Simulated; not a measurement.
**What KMgCO3F (built on the sites of a database entry of KCdCO3F) distorts into**

Which phase does KMgCO3F (built on the sites of a database entry of KCdCO3F) fall into along its unstable mode, and how much energy does it gain?

Main program and level: unnamed code; DFT PBEsol, scalar-relativistic, plane waves, norm-conserving pseudopotentials.

The structure was built from a prototype and need not be the compound's stable phase.

### 1. Starting point

The structure is hexagonal, space group P-6m2 (No. 187). Conventional cell: a = 4.985 Å, b = 4.985 Å, c = 4.026 Å, α = 90.00°, β = 90.00°, γ = 120.00°. Nearest to K lie 6 O at 2.57 Å and 3 F at 2.88 Å. Mg has 2 F at 2.01 Å and 6 O at 2.50 Å nearest. Nearest to C lie 3 O at 1.28 Å. Nearest to O lie 1 C at 1.28 Å and 2 Mg at 2.50 Å and 2 K at 2.57 Å. Nearest to F lie 2 Mg at 2.01 Å and 3 K at 2.88 Å. Farther neighbours and most contacts between anions are not listed.

### 2. Response at finite wavevector

The cell comes from relaxations at this level that are not shown. The mesh has a single point along some directions, so zone-edge points there are not solved. Linear response on a 1×1×2 q mesh gives force constants as far as a supercell of that size would, and the tensors from the zone-centre run are typed in so that the long-range dipole term is interpolated apart.

File input.yaml:

```yaml
crystal:
  lattice:
    - [4.9848381654, 2.8145e-06, 0.0]
    - [-2.4924215201, 4.3169950777, 0.0]
    - [0.0, 0.0, 4.0263984133]
  atoms:
    - { symbol: K, position: [0.0, 0.0, 0.0] }
    - { symbol: Mg, position: [0.6666666667, 0.3333333333, 0.5] }
    - { symbol: C, position: [0.3333333333, 0.6666666667, 0.5] }
    - { symbol: O, position: [0.1848804023, 0.3697608046, 0.5] }
    - { symbol: O, position: [0.1848804023, 0.8151195977, 0.5] }
    - { symbol: O, position: [0.6302391954, 0.8151195977, 0.5] }
    - { symbol: F, position: [0.6666666667, 0.3333333333, 0.0] }
kpoints:
  mp_grid: { grid: [6, 6, 8] }
hamiltonian:
  xc: pbesol
  pseudopotentials: { kind: nc }
scf:
  occupations: { method: fixed }
output:
  eigenvalues: true
phonons:
  method: dfpt
  qmesh: [1, 1, 2]
  temperatures: { t_max: 1000, t_step: 50 }
  qpath:
    path:
      - [[0.0, 0.0, 0.0], [0.5, 0.0, 0.0], [0.33333333, 0.33333333, 0.0], [0.0, 0.0, 0.0], [0.0, 0.0, 0.5], [0.5, 0.0, 0.5], [0.33333333, 0.33333333, 0.5], [0.0, 0.0, 0.5]]
      - [[0.5, 0.0, 0.5], [0.5, 0.0, 0.0]]
      - [[0.33333333, 0.33333333, 0.5], [0.33333333, 0.33333333, 0.0]]
    npoints: 10
  non_analytic_term:
    high_frequency_dielectric_tensor: [[2.6303, 0.0, 0.0], [0.0, 2.6303, 0.0], [0.0, 0.0, 2.1857]]
    born_effective_charges:
      - { species: K, tensor: [[1.1319, 0.0, 0.0], [0.0, 1.1319, 0.0], [0.0, 0.0, 1.3659]] }
      - { species: Mg, tensor: [[2.3457, 0.0, 0.0], [0.0, 2.3457, 0.0], [0.0, 0.0, 2.0195]] }
      - { species: C, tensor: [[2.8826, 0.0, 0.0], [0.0, 2.8826, 0.0], [0.0, 0.0, 0.2082]] }
      - { species: O, tensor: [[-1.3031, 0.0, 0.0], [0.0, -2.2758, 0.0], [0.0, 0.0, -0.7358]] }
      - { species: O, tensor: [[-2.0326, 0.4212, 0.0], [0.4212, -1.5463, 0.0], [0.0, 0.0, -0.7358]] }
      - { species: O, tensor: [[-2.0326, -0.4212, 0.0], [-0.4212, -1.5463, 0.0], [0.0, 0.0, -0.7358]] }
      - { species: F, tensor: [[-0.9918, 0.0, 0.0], [0.0, -0.9918, 0.0], [0.0, 0.0, -1.3863]] }
    source: "zone-centre run at this cell"
```

The run is started by

```console
$ dft run input.yaml --threads 8 --pin off --max-ram 14336MiB --backend cpu --events-out ev --progress --plain --runs-dir out
```

Numbers of over 12 decimals in the logs are rounded to 6 here.

What it wrote:

```text
Warning: phonons: the dynamical matrix that this run interpolates holds no multipole term above the dipole-dipole one, and a site of this crystal is no centre of inversion, so its interpolated transverse optical and acoustic branches and sound speeds can stay off near Gamma, and the density of states and the thermodynamics with them. What a run solves at a wave vector of phonons.qpoints, Gamma apart, where the deck admits one, is free of this, and under fd what a larger phonons.supercell samples
Engine: dft, aarch64-unknown-linux-gnu
Pseudopotentials: kind: nc
Pseudopotential: K, nc, valence charge 9, recommended cutoff 1006.821291 eV (normal), K.nc.paw (PseudoDojo's, or run here from an input of PseudoDojo's: the run reads no file of this project's for it)
Pseudopotential: Mg, nc, valence charge 10, recommended cutoff 1142.878222 eV (normal), Mg.nc.paw (PseudoDojo's, or run here from an input of PseudoDojo's: the run reads no file of this project's for it)
Pseudopotential: C, nc, valence charge 4, recommended cutoff 1115.666836 eV (normal), C.nc.paw (PseudoDojo's, or run here from an input of PseudoDojo's: the run reads no file of this project's for it)
Pseudopotential: O, nc, valence charge 6, recommended cutoff 1142.878222 eV (normal), O.nc.paw (PseudoDojo's, or run here from an input of PseudoDojo's: the run reads no file of this project's for it)
Pseudopotential: F, nc, valence charge 7, recommended cutoff 1142.878222 eV (normal), F.nc.paw (PseudoDojo's, or run here from an input of PseudoDojo's: the run reads no file of this project's for it)
Functional definition: PBEsol
  exchange = pbesol_x
  correlation = pbesol_c
Crystal: 7 atoms, lattice volume = 86.646 Å³
Basis set: ecut = 1142.878222 eV, 7601 PW (Γ), exchange–correlation on 120×120×90 points (8 copies of the dense FFT grid, shifted against one another)
Bands: 31, of which v1, the nominal top of the filled ones, is band 24 counted from 1 (23 counted from 0)
Symmetry: 12 space group operations
k-points: 35 of 288 (time reversal used)
Non-local potential: K, projectors of the file, l = 0: 2, l = 1: 2, l = 2: 2
Non-local potential: Mg, projectors of the file, l = 0: 2, l = 1: 2
Non-local potential: C, projectors of the file, l = 0: 2, l = 1: 2
Non-local potential: O, projectors of the file, l = 0: 2, l = 1: 2, l = 2: 1
Non-local potential: F, projectors of the file, l = 0: 2, l = 1: 2, l = 2: 1
Initial density: superposition of atomic densities (chi_scale 0.1, normalization cell, long waves kept (reshape's long-wave potential 0.00 eV rms))
Initial wavefunctions: pseudopotential atomic-orbital guess
Functional: x = pbesol(κ = 0.804, μ = 0.123457), c = pbesol(β = 0.046)
SCF iter   1: F=—  HF=-4618.918366 eV  |F-HF|=—  |Δ(HF+E_count)|=         —  Δρ=1.39e-1  dr2=1.48e1  ethr=3.10e-3  ⟨swp⟩=7.3  Hψ=5481  notcnv=0  defer=166
preconditioner: auto → Resta (q_TF=auto, 2.473 Å⁻¹)  ε∞=3.3  [insulator: Δε(μ)=3.438 eV  Ē_g=16.282 eV  n_scr=20 (ndim 8)  ℏωp=24.6 eV  f_vac=0.020  ε∞_Penn≈3.3]
SCF iter   2: F=—  HF=-4614.719895 eV  |F-HF|=—  |Δ(HF+E_count)|=    4.20e0  Δρ=5.41e-2  dr2=1.96e0  ethr=3.10e-3  ⟨swp⟩=4.9  Hψ=2972  notcnv=0  defer=166
SCF iter   3: F=—  HF=-4614.103165 eV  |F-HF|=—  |Δ(HF+E_count)|=   6.17e-1  Δρ=2.25e-2  dr2=5.27e-1  ethr=3.10e-3  ⟨swp⟩=3.0  Hψ=2185  notcnv=0  defer=168
SCF iter   4: F=—  HF=-4613.908207 eV  |F-HF|=—  |Δ(HF+E_count)|=   1.95e-1  Δρ=5.94e-3  dr2=3.94e-2  ethr=1.10e-3  ⟨swp⟩=3.5  Hψ=1914  notcnv=0  defer=171
SCF iter   5: F=—  HF=-4613.911526 eV  |F-HF|=—  |Δ(HF+E_count)|=   3.32e-3  Δρ=3.89e-3  dr2=9.10e-3  ethr=8.20e-5  ⟨swp⟩=2.9  Hψ=1997  notcnv=0  defer=173
SCF iter   6: F=—  HF=-4613.911513 eV  |F-HF|=—  |Δ(HF+E_count)|=   1.36e-5  Δρ=1.04e-3  dr2=7.12e-4  ethr=1.90e-5  ⟨swp⟩=3.0  Hψ=1774  notcnv=0  defer=175
SCF iter   7: F=—  HF=-4613.912235 eV  |F-HF|=—  |Δ(HF+E_count)|=   7.22e-4  Δρ=2.54e-4  dr2=5.10e-5  ethr=1.48e-6  ⟨swp⟩=2.7  Hψ=1768  notcnv=0  defer=175
SCF iter   8: F=—  HF=-4613.912321 eV  |F-HF|=—  |Δ(HF+E_count)|=   8.60e-5  Δρ=7.28e-5  dr2=5.52e-6  ethr=1.06e-7  ⟨swp⟩=2.1  Hψ=1569  notcnv=0  defer=175
SCF iter   9: F=—  HF=-4613.912344 eV  |F-HF|=—  |Δ(HF+E_count)|=   2.38e-5  Δρ=1.61e-5  dr2=2.56e-7  ethr=1.15e-8  ⟨swp⟩=2.1  Hψ=1676  notcnv=0  defer=175
SCF iter  10: F=—  HF=-4613.912509 eV  |F-HF|=—  |Δ(HF+E_count)|=   1.64e-4  Δρ=3.31e-6  dr2=8.15e-9  ethr=5.34e-10  ⟨swp⟩=2.3  Hψ=1750  notcnv=0  defer=166
SCF iter  11: F=—  HF=-4613.912509 eV  |F-HF|=—  |Δ(HF+E_count)|=   1.23e-9  Δρ=7.25e-7  dr2=3.30e-10  ethr=1.70e-11  ⟨swp⟩=2.7  Hψ=2095  notcnv=0  defer=166
SCF iter  12: F=—  HF=-4613.912509 eV  |F-HF|=—  |Δ(HF+E_count)|=  2.04e-10  Δρ=2.11e-7  dr2=2.32e-11  ethr=1.00e-12  ⟨swp⟩=2.2  Hψ=1666  notcnv=0  defer=166
SCF iter  13: F=-4613.912509 eV  HF=-4613.912509 eV  |F-HF|=1.82e-12  |Δ(HF+E_count)|=  9.09e-12  Δρ=7.70e-8  dr2=2.66e-12  ethr=1.00e-12  ⟨swp⟩=20.5  Hψ=10268  notcnv=0
SCF 1 converged in 13 iterations: F = -4613.912509 eV  dr2 = 2.66e-12
NSCF: frozen V_eff on 35 k-points
NSCF: frozen V_eff on 100 k-points
DFPT response loops at q = (0, 0, 0) (fractional): preconditioner auto → none (the input reference at scf.mixing.eps_inf says where Resta's filter doesn't serve); β = 0.50; Broyden in place of MSR1
NSCF: frozen V_eff on 200 k-points
DFPT response loops at q = (0, 0, -0.5) (fractional): preconditioner auto → Resta (q_TF=auto, 2.473 Å⁻¹)  ε∞=4.0 (no band partly filled); β = 1.00, the filter's whole step (`scf.mixing.beta` (0.50) is not read by the response loops at its default; to damp them type it under 1.00, their step now; it binds the ground state too); Broyden in place of MSR1
SCF converged after 13 iterations
Free energy (F): -4613.912509 eV
Harris-Foulkes:  -4613.912509 eV  (|F-HF|=1.82e-12)
Internal energy: -4613.912509 eV  (E = F + TS)
E sigma→0 (E₀):  -4613.912509 eV
Fermi energy:    4.597735 eV
--- Per-component energies (eV) ---
  E_band       = -548.896387
  E_kinetic    = 2663.404704
  E_local      = -4326.601338  (includes V_loc(G=0)·N_el)
  E_nonlocal   = -669.937167
  E_hartree    = 1418.425166
  E_xc         = -930.513355
  E_vxc        = -1052.612930  (∫ρ·V_xc dr)
  E_ewald      = -2768.690519
  E_smearing   = -0.000000  (= −TS)
  E_closure    = -0.000000  (closes the sum)
  Σ components = -4613.912509   (vs F -4613.912509, Δ=0.00e0)
--- Band table (eV; the first three rows and the last of 35) ---
  k-point 0: bands = [... 20 lower, 2.7688, 2.9496, 2.9496, 4.5860, 8.2652, 10.6482, 11.9274, 13.9435, ... 3 higher]
  k-point 1: bands = [... 20 lower, 2.7402, 2.9743, 2.9743, 4.5877, 8.5089, 10.5408, 12.0925, 13.9345, ... 3 higher]
  k-point 2: bands = [... 20 lower, 2.6714, 3.0288, 3.0288, 4.5919, 9.1613, 10.3091, 12.3569, 13.9229, ... 3 higher]
  k-point 34: bands = [... 20 lower, 2.4441, 2.8070, 3.0706, 3.6399, 10.6324, 12.3589, 12.8122, 13.1206, ... 3 higher]
--- Phonons (Γ-DFPT): 11 representative perturbations + reference (Σ response iterations 33) ---
  ASR residual: 1.116e-2 → 0.000e0 eV/Å²; symmetrization residual: 4.199e-6 eV/Å²
  ASR residual per site (eV/Å²): 2.16e-5 1.12e-2 2.97e-5 4.28e-5 4.05e-5 4.05e-5 3.35e-4
  Γ frequencies (cm⁻¹): -268.00 -124.02 -124.02 0.00 0.00 0.00 168.45 168.45 214.10 214.10 218.22 219.35 219.35 283.64 409.84 692.61 692.61 828.33 1115.15 1499.68 1499.68
--- Phonons (arbitrary-q DFPT): 2 irreducible q on the 1×1×2 mesh ---
  q = [0.0000, 0.0000, 0.0000] (star 1, of the zone-centre solve; hermiticity 1.14e-7, symmetrization 1.20e-8): -268.00 -124.02 -124.02 -0.00 -0.00 0.00 168.45 168.45 214.10 214.10 218.22 219.35 219.35 283.64 409.84 692.61 692.61 828.33 1115.15 1499.68 1499.68
  q = [0.0000, 0.0000, -0.5000] (star 1, 11 solved perturbations in 805 linear systems a pass and spin channel, the states on 100 of 288 k-point pairs; hermiticity 6.95e-8, symmetrization 6.84e-9, the responses' own estimated error 5.1e-5 eV/Å²): -268.17 -123.91 -123.91 102.46 102.46 136.44 136.44 186.83 186.83 220.48 240.85 247.43 247.43 386.42 406.64 691.34 691.34 839.75 1115.09 1494.29 1494.29
  sum rule: each row above includes the acoustic sum rule's correction from the zone centre's row sums; it moved no ω² by more than (11.17 cm⁻¹)²
  mesh force constants: q→R imaginary residual 0.00e0; ASR residual 1.116e-2 → 0.000e0 eV/Å²; symmetrization residual 6.395e-14 eV/Å²
  interpolated dispersion: 94 rows × 21 modes
  density of states and harmonic sums: on the 14×14×16 q-mesh, interpolated from the force constants of a 1×1×2 supercell (with the dipole–dipole term of supplied tensors)
  largest difference from the sums on the solved wave vectors: F 4.22e-1 eV, S 6.34e-4 and C_V 2.08e-4 eV/K
  zero-point energy: 0.557453 eV/cell   skipped modes (ω ≤ 0): 458, of them read as no rigid motion or as one in doubt: 455 (2.069e0 modes/cell left out, lowest -268.17 cm⁻¹)   left out of the sums: 9.86e-2 of the cell's modes: C_V's classical limit lies that fraction below 3 k_B per atom; for a crystal, a wire or a layer, F and S can be off by more, and a phonons.interpolated_qmesh denser along its periods is the remedy for the sampling
```

Wall time 3.3 min (8 threads of Arm Neoverse V2, shared host); peak memory 2.9 GiB.

This step gave:

| Item | Value |
| --- | --- |
| gap on the k-mesh | 3.667 eV |
| volume per atom | 12.38 Å³ |
| sum-rule residual before enforcement | 0.01116 eV/Å² |
| point group | -6m2 |
| highest optical mode at the zone centre (no LO-TO term) | 1500 cm⁻¹ |
| lowest optical zone-centre mode | -268 cm⁻¹ |
| lowest mode on the q mesh (acoustic modes at Γ apart) | -268.2 cm⁻¹ |
| highest frequency at a solved wavevector (no LO-TO term at Γ) | 1500 cm⁻¹ |

Frequencies (cm⁻¹) solved at each irreducible wavevector; negative means imaginary. Frequencies by wavevector, by row:

```tsv
q in reciprocal lattice units	star	mode 1	mode 2	mode 3	mode 4	mode 19	mode 20	mode 21
0 0 0	1	-268	-124	-124	0	1115	1500	1500
0 0 -0.5	1	-268.2	-123.9	-123.9	102.5	1115	1494	1494
```

Symmetry leaves 2 wavevectors to solve. The lowest mode among them, the acoustic zeros apart, lies at q = (0, 0, -0.5) and is imaginary, 268.2i cm⁻¹, so the energy falls along it.

### 3. The mode frozen in, largest atomic shift 0 Å

The mode followed lies at Γ with frequency 268.0i cm⁻¹, one of the unstable modes though not the softest. At small amplitude the distorted cell has space group no. 174 by a symmetry search on the positions. The undistorted cell that holds it gives the zero of energy on the same k mesh.

input.yaml, the sections that differ from step 2:

```yaml
scf:
  occupations: { method: gaussian, width: 0.02 }
output:
  forces: true
  stress: true
  eigenvalues: true
# crystal, kpoints, hamiltonian: as in step 2
# phonons: removed
```

What it wrote:

```text
[...]
Crystal: 7 atoms, lattice volume = 86.646 Å³
Basis set: ecut = 1142.878222 eV, 7601 PW (Γ), exchange–correlation on 120×120×90 points (8 copies of the dense FFT grid, shifted against one another)
Bands: 31, of which v1, the nominal top of the filled ones, is band 24 counted from 1 (23 counted from 0)
Symmetry: 12 space group operations
[...]
--- Band table (eV; the first three rows and the last of 35) ---
  k-point 0: bands = [... 20 lower, 2.7688, 2.9495, 2.9495, 4.5859, 8.2652, 10.6482, 11.9273, 13.9435]
  k-point 1: bands = [... 20 lower, 2.7401, 2.9743, 2.9743, 4.5877, 8.5088, 10.5408, 12.0924, 13.9345]
  k-point 2: bands = [... 20 lower, 2.6714, 3.0287, 3.0287, 4.5918, 9.1613, 10.3092, 12.3568, 13.9228]
  k-point 34: bands = [... 20 lower, 2.4440, 2.8070, 3.0706, 3.6399, 10.6324, 12.3589, 12.8121, 13.1206]
[key lines of the parts left out:]
SCF converged after 10 iterations
Free energy (F): -4613.912509 eV
Fermi energy:    6.431418 eV
P = ⅓ Tr σ = 0.0038 GPa (0.038 kbar)
```

It took 4.3 s on 8 threads; peak memory 0.85 GiB.

Numbers from this step:

| Property | Result |
| --- | --- |
| pressure | 0.003821 GPa |
| energy from the undistorted cell | 0 meV/atom |

At this level the gap is 3.67 eV on the k-mesh of the self-consistent run, which can miss the band edges.

### 4. The mode frozen in, largest atomic shift 0.32 Å

The atoms are moved along the unstable eigenvector, the largest shift by 0.32 Å, with the cell fixed.

input.yaml, the sections that differ from step 3:

```yaml
crystal:
  lattice:
    - [4.9848381654, 2.8145e-06, 0.0]
    - [-2.4924215201, 4.3169950777, 0.0]
    - [0.0, 0.0, 4.0263984133]
  atoms:
    - { symbol: K, position: [0.0, 0.0, 0.0] }
    - { symbol: Mg, position: [0.6666666667, 0.3333333333, 0.5] }
    - { symbol: C, position: [0.3333333333, 0.6666666667, 0.5] }
    - { symbol: O, position: [0.2490750641, 0.3697608046, 0.5] }
    - { symbol: O, position: [0.1206857405, 0.7509249359, 0.5] }
    - { symbol: O, position: [0.6302391954, 0.8793142595, 0.5] }
    - { symbol: F, position: [0.6666666667, 0.3333333333, 0.0] }
# kpoints, hamiltonian, scf, output: as in step 3
```

What it wrote:

```text
[...]
Crystal: 7 atoms, lattice volume = 86.646 Å³
Basis set: ecut = 1142.878222 eV, 7601 PW (Γ), exchange–correlation on 120×120×90 points (8 copies of the dense FFT grid, shifted against one another)
Bands: 31, of which v1, the nominal top of the filled ones, is band 24 counted from 1 (23 counted from 0)
Symmetry: 6 space group operations
[...]
P = ⅓ Tr σ = -4.1155 GPa (-41.155 kbar)
--- Band table (eV; the first three rows and the last of 40) ---
  k-point 0: bands = [... 20 lower, 2.7311, 2.7849, 2.7849, 3.5859, 8.7858, 9.9198, 12.6487, 13.7467]
  k-point 1: bands = [... 20 lower, 2.6929, 2.8263, 2.8263, 3.6314, 9.0333, 9.8319, 12.7959, 13.7802]
  k-point 2: bands = [... 20 lower, 2.6196, 2.9011, 2.9011, 3.7343, 9.4974, 9.8473, 12.9918, 13.8690]
  k-point 39: bands = [... 20 lower, 2.1879, 2.7786, 2.8582, 3.5499, 9.7885, 12.6083, 12.6520, 13.4602]
[key lines of the parts left out:]
SCF converged after 10 iterations
Free energy (F): -4614.246234 eV
Fermi energy:    6.326367 eV
```

Run time: 5 s. Hardware: 8 threads; peak memory 0.89 GiB.

Numbers from this step:

| Quantity | Value |
| --- | --- |
| pressure | -4.116 GPa |
| gap on the k-mesh | 4.919 eV |
| energy from the undistorted cell | -47.67 meV/atom |

The energy, extrapolated to zero smearing, is -47.67 meV/atom against the undistorted cell.

The run ends at a pressure of -4.12 GPa, with forces up to 2.2 eV/Å.

### 5. Energy along the mode, all amplitudes (two of the runs are shown above)

An imaginary frequency means negative curvature, so the energy should fall and then rise again as anharmonic terms take over.

Numbers from this step:

```yaml
depth_at_the_lowest_point_sampled: 47.67 meV/atom
largest_atomic_shift_at_that_point: 0.32 Å
```

Energy from the parent against largest atomic shift:

```tsv
largest atomic shift (Å)	energy from the parent (meV/atom)
0.000	0
0.040	-1.44
0.080	-5.59
0.140	-15.9
0.220	-32.9
0.320	-47.7
0.450	-25.8
0.600	113
```

Displacement at unit largest shift by atom:

```tsv
atom	x (Å)	y (Å)	z (Å)	size
K1	0.00	0.00	0.00	0.00
Mg2	0.00	0.00	0.00	0.00
C3	0.00	0.00	0.00	0.00
O4	1.00	0.00	0.00	1.00
O5	-0.50	-0.87	0.00	1.00
O6	-0.50	0.87	0.00	1.00
F7	0.00	0.00	0.00	0.00
```

The lowest of the steps tried is at 0.32 Å, 47.7 meV/atom below the parent; the bottom of the well need not coincide with a step.

(Continued in part 2 of 2.)

[Logs are printed without paths, hosts, clocks, repeated set-up lines and the standing remarks that a program may print on its own settings, such as how far it seeks lower states.]

[Hosts, paths, dates, database ids (printed as entryN), source tags and the programs' standing remarks are cut or masked in the printed files.]
